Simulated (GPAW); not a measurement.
# Calculated records

```json
{"subject": "B/Pt(110): work function by functional and basis", "lattice_ang": [[3.92, 0.0, 0.0], [0.0, 2.7719, 0.0], [0.0, 0.0, 21.7437]], "atoms": [["Pt", 0.0, 0.0, 0.3219], ["Pt", 0.5, 0.5, 0.3857], ["Pt", 0.0, 0.0, 0.4494], ["Pt", 0.5, 0.5, 0.5195], ["Pt", 1.0, 1.0, 0.5825], ["B", 0.0, 0.0, 0.6677]], "method": "GPAW, PAW setups; slab in vacuum (and 2 further levels or steps)", "program": "GPAW 26.7.0", "settings_of_one_run": "mode pw, cutoff 500 eV, PBE, k mesh (8, 11), fermi-dirac smearing, smearing width 0.1 eV, nbands 200, dipole on, probe 4.8 Å", "cost": "10 runs, 3.3 h in all on 1 thread of Arm Neoverse V2, shared host (the runs of this entry)", "notes": "The in-plane lattice was kept as typed, which isn’t the functional’s own and leaves some strain; spin-orbit coupling and temperature are left out.", "results": {"work_function_upper_and_lower_face": "5.825 and 5.397 eV", "dipole_along_the_normal": "-0.0257 e Å"}}
```

[Logs are printed without paths, hosts, clocks, repeated set-up lines and the standing remarks that a program may print on its own settings, such as how far it seeks lower states.]

[Hosts, paths, dates, database ids (printed as entryN), source tags and the programs' standing remarks are cut or masked in the printed files.]
